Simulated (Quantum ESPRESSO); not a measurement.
# Mg2SO (invented, alpha-NaFeO2 type): band edges, effective masses and transport, part 2 of 6

Wanted: the gap, valleys, effective masses and constant-relaxation-time transport of Mg2SO (invented, alpha-NaFeO2 type).

Quantum ESPRESSO 7.5; DFT PBE, scalar-relativistic, plane waves, GBRV ultrasoft pseudopotentials.

So far, gap on the ground-state mesh (eV): step 2 (a first look on a coarse mesh) 3.13.

## 3. Relaxation

Band edges move by tens of meV for each per cent of volume, so cell and ions are relaxed before anything is read from the bands.

relax.in reads:

```
&control
   calculation = 'vc-relax'
   prefix = 'x'
   outdir = './tmp'
   pseudo_dir = './pseudo'
   tprnfor = .true.
   tstress = .true.
   forc_conv_thr = 2.0d-05
   etot_conv_thr = 1.0d-07
   nstep = 40
/
&system
   ibrav = 0
   nat = 4
   ntyp = 3
   ecutwfc = 45.0
   ecutrho = 270.0
   occupations = 'fixed'
   nbnd = 18
/
&electrons
   conv_thr = 1.0d-11
   mixing_beta = 0.7
   electron_maxstep = 100
/
&ions
/
&cell
   press_conv_thr = 0.1
/
ATOMIC_SPECIES
 O      15.9990  O.upf
 S      32.0600  S.upf
 Mg     24.3050  Mg.upf
CELL_PARAMETERS angstrom
     1.654629951    0.955301047    5.403999000
    -1.654629951    0.955301047    5.403999000
     0.000000000   -1.910602095    5.403999000
ATOMIC_POSITIONS crystal
 O      0.000000000   0.000000000   0.000000000
 S      0.500000000   0.500000000   0.500000000
 Mg     0.250000000   0.250000000   0.250000000
 Mg     0.750000000   0.750000000   0.750000000
K_POINTS automatic
 9 9 9 0 0 0
```

Launch:

```console
> OMP_NUM_THREADS=1 mpirun -n 4 pw.x -nk 4 -in relax.in > relax.out
```

The log of the run:

```text
[banner, memory and clock lines left out]
Program PWSCF v.7.5

     Message from routine setup:
     using ibrav=0 with symmetry is DISCOURAGED, use correct ibrav instead

     G-vector sticks info

     bravais-lattice index     =            0
     lattice parameter (alat)  =      10.8315  a.u.
     unit-cell volume          =     345.8631 (a.u.)^3
     number of atoms/cell      =            4
     number of atomic types    =            3
     number of electrons       =        32.00
     number of Kohn-Sham states=           18
     kinetic-energy cutoff     =      45.0000  Ry
     charge density cutoff     =     270.0000  Ry
     scf convergence threshold =      1.0E-11
     mixing beta               =       0.7000
     number of iterations used =            8  plain     mixing
     energy convergence thresh.=      1.0E-07
     force convergence thresh. =      2.0E-05
     press convergence thresh. =      1.0E-01
     Exchange-correlation=  SLA  PW   PBX  PBC
                           (   1   4   3   4   0   0   0)
     nstep                     =           40

     celldm(1)=  10.831544  celldm(2)=   0.000000  celldm(3)=   0.000000
     celldm(4)=   0.000000  celldm(5)=   0.000000  celldm(6)=   0.000000

     crystal axes: (cart. coord. in units of alat)
               a(1) = (   0.288675   0.166667   0.942809 )
               a(2) = (  -0.288675   0.166667   0.942809 )
               a(3) = (   0.000000  -0.333333   0.942809 )

     reciprocal axes: (cart. coord. in units 2 pi/alat)
               b(1) = (  1.732051  1.000000  0.353553 )
               b(2) = ( -1.732051  1.000000  0.353553 )
               b(3) = (  0.000000 -2.000000  0.353553 )

     PseudoPot. # 1 for O  read from file:
     ./pseudo/O.upf
     Pseudo is Ultrasoft + core correction, Zval =  6.0
     Using radial grid of  737 points,  5 beta functions with:
                l(1) =   0
                l(2) =   0
                l(3) =   1
                l(4) =   1
                l(5) =   2
     Q(r) pseudized with  8 coefficients,  rinner =    0.900   0.900   0.900
                                                       0.900   0.900

     PseudoPot. # 2 for S  read from file:
     ./pseudo/S.upf
     Pseudo is Ultrasoft + core correction, Zval =  6.0
     Using radial grid of  907 points,  6 beta functions with:
                l(1) =   0
                l(2) =   0
                l(3) =   1
                l(4) =   1
                l(5) =   2
                l(6) =   2
     Q(r) pseudized with  8 coefficients,  rinner =    1.300   1.300   1.300
                                                       1.300   1.300

     PseudoPot. # 3 for Mg read from file:
     ./pseudo/Mg.upf
     Pseudo is Ultrasoft, Zval = 10.0
     Using radial grid of  821 points,  7 beta functions with:
                l(1) =   0
                l(2) =   0
                l(3) =   0
                l(4) =   1
                l(5) =   1
[...]
Q(r) pseudized with  8 coefficients,  rinner =    1.200   1.200   1.200
                                                       1.200   1.200

     atomic species   valence    mass     pseudopotential
     O                 6.00    15.99900     O ( 1.00)
     S                 6.00    32.06000     S ( 1.00)
     Mg               10.00    24.30500     Mg( 1.00)

     12 Sym. Ops., with inversion, found

   Cartesian axes

     site n.     atom                  positions (alat units)
         1        O      tau(   1) = (   0.0000000   0.0000000   0.0000000  )
         2        S      tau(   2) = (   0.0000000  -0.0000000   1.4142136  )
         3        Mg     tau(   3) = (   0.0000000  -0.0000000   0.7071068  )
         4        Mg     tau(   4) = (  -0.0000000  -0.0000000   2.1213204  )

     number of k points=    85
                       cart. coord. in units 2pi/alat
        k(    1) = (   0.0000000   0.0000000   0.0000000), wk =   0.0027435
        k(    2) = (   0.0000000  -0.2222222   0.0392837), wk =   0.0164609
        k(    3) = (   0.0000000  -0.4444445   0.0785674), wk =   0.0164609
        k(    4) = (   0.0000000  -0.6666667   0.1178511), wk =   0.0164609
        k(    5) = (   0.0000000  -0.8888889   0.1571348), wk =   0.0164609
        k(    6) = (  -0.1924501  -0.1111111   0.0785674), wk =   0.0164609
        k(    7) = (  -0.1924501  -0.3333333   0.1178511), wk =   0.0329218
        k(    8) = (  -0.1924501  -0.5555556   0.1571348), wk =   0.0329218
        k(    9) = (  -0.1924501  -0.7777778   0.1964185), wk =   0.0329218
        k(   10) = (  -0.1924501   1.0000000  -0.1178511), wk =   0.0329218
        k(   11) = (  -0.1924501   0.7777778  -0.0785674), wk =   0.0329218
        k(   12) = (  -0.1924501   0.5555556  -0.0392837), wk =   0.0329218
        k(   13) = (  -0.1924501   0.3333333   0.0000000), wk =   0.0164609
        k(   14) = (  -0.3849002  -0.2222222   0.1571348), wk =   0.0164609
        k(   15) = (  -0.3849002  -0.4444445   0.1964185), wk =   0.0329218
        k(   16) = (  -0.3849002  -0.6666667   0.2357023), wk =   0.0329218
[...]
Dense  grid:    25925 G-vectors     FFT dimensions: (  60,  60,  60)

     Smooth grid:    14149 G-vectors     FFT dimensions: (  48,  48,  48)

     Check: negative core charge=   -0.000002

     Initial potential from superposition of free atoms

     starting charge      31.3995, renormalised to      32.0000
     Starting wfcs are   18 randomized atomic wfcs

     per-process dynamical memory:    54.3 Mb

     Self-consistent Calculation

     iteration #  1     ecut=    45.00 Ry     beta= 0.70
     Davidson diagonalization with overlap
     ethr =  1.00E-02,  avg # of iterations =  5.7

     total energy              =    -307.12698377 Ry
     estimated scf accuracy    <       0.60499899 Ry

     iteration #  2     ecut=    45.00 Ry     beta= 0.70
     Davidson diagonalization with overlap
     ethr =  1.89E-03,  avg # of iterations =  3.5

     total energy              =    -307.18223362 Ry
     estimated scf accuracy    <       0.93596233 Ry

     iteration #  3     ecut=    45.00 Ry     beta= 0.70
     Davidson diagonalization with overlap
     ethr =  1.89E-03,  avg # of iterations =  2.9

     total energy              =    -307.38287954 Ry
     estimated scf accuracy    <       0.03230601 Ry

     iteration #  4     ecut=    45.00 Ry     beta= 0.70
     Davidson diagonalization with overlap
     ethr =  1.01E-04,  avg # of iterations =  3.6

     total energy              =    -307.38702327 Ry
     estimated scf accuracy    <       0.00177746 Ry

     iteration #  5     ecut=    45.00 Ry     beta= 0.70
[...]
estimated scf accuracy    <       0.00000199 Ry

     iteration #  7     ecut=    45.00 Ry     beta= 0.70
     Davidson diagonalization with overlap
     ethr =  6.21E-09,  avg # of iterations =  3.5

     total energy              =    -307.44118333 Ry
     estimated scf accuracy    <       0.00000135 Ry

     iteration #  8     ecut=    45.00 Ry     beta= 0.70
     Davidson diagonalization with overlap
     ethr =  4.21E-09,  avg # of iterations =  2.1

     total energy              =    -307.44118358 Ry
     estimated scf accuracy    <          4.2E-09 Ry

     iteration #  9     ecut=    45.00 Ry     beta= 0.70
     Davidson diagonalization with overlap
     ethr =  1.30E-11,  avg # of iterations =  5.8

     total energy              =    -307.44118359 Ry
     estimated scf accuracy    <          4.2E-10 Ry

     iteration # 10     ecut=    45.00 Ry     beta= 0.70
     Davidson diagonalization with overlap
     ethr =  1.32E-12,  avg # of iterations =  2.0

     total energy              =    -307.44118359 Ry
     estimated scf accuracy    <          1.2E-10 Ry

     iteration # 11     ecut=    45.00 Ry     beta= 0.70
     Davidson diagonalization with overlap
     ethr =  3.76E-13,  avg # of iterations =  2.0

     total energy              =    -307.44118359 Ry
     estimated scf accuracy    <          1.6E-12 Ry

     iteration # 12     ecut=    45.00 Ry     beta= 0.70
     Davidson diagonalization with overlap
     ethr =  1.00E-13,  avg # of iterations =  1.9

     total energy              =    -307.44118359 Ry
     estimated scf accuracy    <          5.2E-13 Ry

     iteration # 13     ecut=    45.00 Ry     beta= 0.70
     Davidson diagonalization with overlap
     ethr =  1.00E-13,  avg # of iterations =  1.0

     End of self-consistent calculation

          k = 0.0000 0.0000 0.0000 (  1889 PWs)   bands (ev):

[...]
k = 0.0000-0.2185 0.0383 (  1867 PWs)   bands (ev):

[...]
k = 0.0000-0.4371 0.0766 (  1863 PWs)   bands (ev):

[...]
k = 0.0000-0.8741 0.1531 (  1879 PWs)   bands (ev):

[...]
k =-0.1893 0.7649-0.0766 (  1866 PWs)   bands (ev):

[...]
k =-0.1893 0.5463-0.0383 (  1871 PWs)   bands (ev):

[...]
k =-0.3785 1.0926-0.0766 (  1867 PWs)   bands (ev):

[...]
k =-0.3785 0.8741-0.0383 (  1865 PWs)   bands (ev):

[...]
k =-0.5678 1.2019-0.0383 (  1877 PWs)   bands (ev):

[...]
k = 0.0000-0.2185 0.1531 (  1872 PWs)   bands (ev):

[...]
k = 0.0000-0.4371 0.1914 (  1869 PWs)   bands (ev):

[...]
k = 0.0000-0.6556 0.2297 (  1878 PWs)   bands (ev):

[...]
k =-0.0000 1.0926-0.0766 (  1871 PWs)   bands (ev):

[...]
k =-0.0000 0.8741-0.0383 (  1864 PWs)   bands (ev):

[...]
k = 0.0000 0.6556 0.0000 (  1879 PWs)   bands (ev):

[...]
k = 0.0000 0.4371 0.0383 (  1861 PWs)   bands (ev):

[...]
k =-0.1893 1.2019-0.0383 (  1876 PWs)   bands (ev):

[...]
k = 0.9463 0.1093-0.1914 (  1873 PWs)   bands (ev):

[...]
k = 0.7570 0.4371-0.1914 (  1878 PWs)   bands (ev):

[...]
k = 0.7570 0.2185-0.1531 (  1868 PWs)   bands (ev):

[...]
k = 0.5678 0.3278-0.1149 (  1870 PWs)   bands (ev):

[...]
k =-0.0000-0.0000 0.2297 (  1864 PWs)   bands (ev):

[...]
k =-0.0000-0.2185 0.2680 (  1874 PWs)   bands (ev):

[...]
k = 0.0000-0.4371 0.3063 (  1866 PWs)   bands (ev):

[...]
k = 0.0000 1.3112 0.0000 (  1875 PWs)   bands (ev):

[...]
k = 0.0000 1.0926 0.0383 (  1875 PWs)   bands (ev):

[...]
k = 0.0000 0.8741 0.0766 (  1878 PWs)   bands (ev):

[...]
k =-0.1893-0.1093 0.3063 (  1858 PWs)   bands (ev):

[...]
k =-0.1893-0.3278 0.3446 (  1875 PWs)   bands (ev):

[...]
k =-0.1893 0.9834 0.1149 (  1881 PWs)   bands (ev):

[...]
k =-0.3785-0.2185 0.3828 (  1866 PWs)   bands (ev):

[...]
k =-0.3785 1.5297 0.0766 (  1869 PWs)   bands (ev):

[...]
k =-0.3785 1.3112 0.1149 (  1867 PWs)   bands (ev):

[...]
k =-0.3785 1.0926 0.1531 (  1879 PWs)   bands (ev):

[...]
k = 1.1355 0.6556-0.2297 (  1866 PWs)   bands (ev):

[...]
k = 1.1355 0.4371-0.1914 (  1870 PWs)   bands (ev):

[...]
k = 0.9463 0.5463-0.1531 (  1884 PWs)   bands (ev):

[...]
k =-0.0000-0.0000 0.3446 (  1855 PWs)   bands (ev):

[...]
k = 0.0000-0.2185 0.3828 (  1874 PWs)   bands (ev):

[...]
k = 0.0000 1.5297 0.0766 (  1866 PWs)   bands (ev):

[...]
11.9602  13.9269

          k =-0.0000 1.3112 0.1149 (  1866 PWs)   bands (ev):

[...]
12.1292  13.2519

          k =-0.1893-0.1093 0.4211 (  1862 PWs)   bands (ev):

[...]
11.1380  14.2851

          k =-0.1893 1.6390 0.1149 (  1870 PWs)   bands (ev):

[...]
11.8490  13.9762

          k =-0.1893 1.4204 0.1531 (  1872 PWs)   bands (ev):

   -67.2832 -67.2817 -34.0685 -34.0598 -34.0507 -34.0472 -34.0458 -34.0424
    -9.7503  -4.4363   2.7451   3.8463   4.6652   5.1934   5.5422   6.8128
    12.4150  13.5572

          k = 1.3248 0.7649-0.1914 (  1859 PWs)   bands (ev):

   -67.2836 -67.2818 -34.0695 -34.0573 -34.0472 -34.0470 -34.0451 -34.0411
    -9.8404  -4.7597   2.9847   4.1104   4.9279   5.0901   5.9105   7.4398
    12.0661  13.7570

          k =-0.0000-0.0000 0.4594 (  1864 PWs)   bands (ev):

   -67.2842 -67.2819 -34.0713 -34.0524 -34.0446 -34.0446 -34.0405 -34.0405
    -9.9999  -5.2587   3.2933   4.3231   5.1523   5.1523   7.9691   7.9691
    10.8896  14.0301

          k =-0.0000 1.7482 0.1531 (  1876 PWs)   bands (ev):

   -67.2840 -67.2819 -34.0707 -34.0537 -34.0455 -34.0452 -34.0419 -34.0407
    -9.9550  -5.1297   3.3110   4.2259   5.0590   5.0890   7.2174   7.8004
    11.3323  14.0391

     highest occupied, lowest unoccupied level (ev):     8.0189    8.9850

!    total energy              =    -307.44118359 Ry
     estimated scf accuracy    <          3.5E-14 Ry

     The total energy is the sum of the following terms:
     one-electron contribution =    -196.59028255 Ry
     hartree contribution      =     104.30222859 Ry
     xc contribution           =     -49.88255471 Ry
     ewald contribution        =    -165.27057491 Ry

     convergence has been achieved in  13 iterations

     Forces acting on atoms (cartesian axes, Ry/au):

     atom    1 type  1   force =     0.00000000   -0.00000000   -0.00000000
     atom    2 type  2   force =     0.00000000   -0.00000000   -0.00000000
     atom    3 type  3   force =     0.00000000   -0.00000000    0.00000912
     atom    4 type  3   force =    -0.00000000    0.00000000   -0.00000912

     Total force =     0.000013     Total SCF correction =     0.000000

     Computing stress (Cartesian axis) and pressure

          total   stress  (Ry/bohr**3)                   (kbar)     P=       -0.43
  -0.00000273   0.00000000  -0.00000000           -0.40        0.00       -0.00
  -0.00000000  -0.00000273  -0.00000000           -0.00       -0.40       -0.00
   0.00000000  -0.00000000  -0.00000335            0.00       -0.00       -0.49

     XML data file, charge density, pseudopotentials, collected wavefunctions
```

Elapsed: 5.5 min, on 4 MPI ranks of Arm Neoverse V1, shared host; peak memory 0.12 GiB.

The steps of the relaxation:

```tsv
step	energy less that of the first step (eV)	largest force (eV/Å)	volume (Å³)
1	0.0000	3.4644	51.25
2	-0.5078	1.8732	54.33
3	-0.6968	0.5543	55.74
4	-0.7213	0.0984	55.45
5	-0.7275	0.0450	54.84
6	-0.7290	0.0368	54.42
7	-0.7291	0.0079	54.35
8	-0.7292	0.0027	54.35
9	-0.7292	0.0042	54.37
10	-0.7292	0.0012	54.38
11	-0.7292	0.0001	54.38
12	-0.7308	0.0002	54.38
```

```tsv
conventional cell, symmetrised	before	after	change
a (Å)	3.309	3.365	+1.7 %
b (Å)	3.309	3.365	+1.7 %
c (Å)	16.212	16.636	+2.6 %
volume (Å³/atom)	12.81	13.60	+6.1 %
```

The atoms that moved most (Å, as changes of fractional coordinates times the final cell):

```tsv
atom	dx	dy	dz	length
Mg4	0.000	0.000	-0.191	0.191
Mg3	0.000	0.000	0.191	0.191
```

This step gave:

```yaml
free_energy: -4182.9504 eV
energy_per_atom: -1045.7376 eV
volume_per_atom: 13.60 Å³
pressure: -0.04300 GPa
gap_on_the_ground_state_mesh: 0.9661 eV
```

The relaxation ends with a largest force of 2.3e-4 eV/Å.

(Continued in part 3 of 6.)

[Launcher and loader lines and one remark on files are left out of these logs.]

[Logs are printed without paths, hosts, clocks, repeated set-up lines and the standing remarks that a program may print on its own settings, such as how far it seeks lower states.]

[Hosts, paths, dates, database ids (printed as entryN), source tags and the programs' standing remarks are cut or masked in the printed files.]
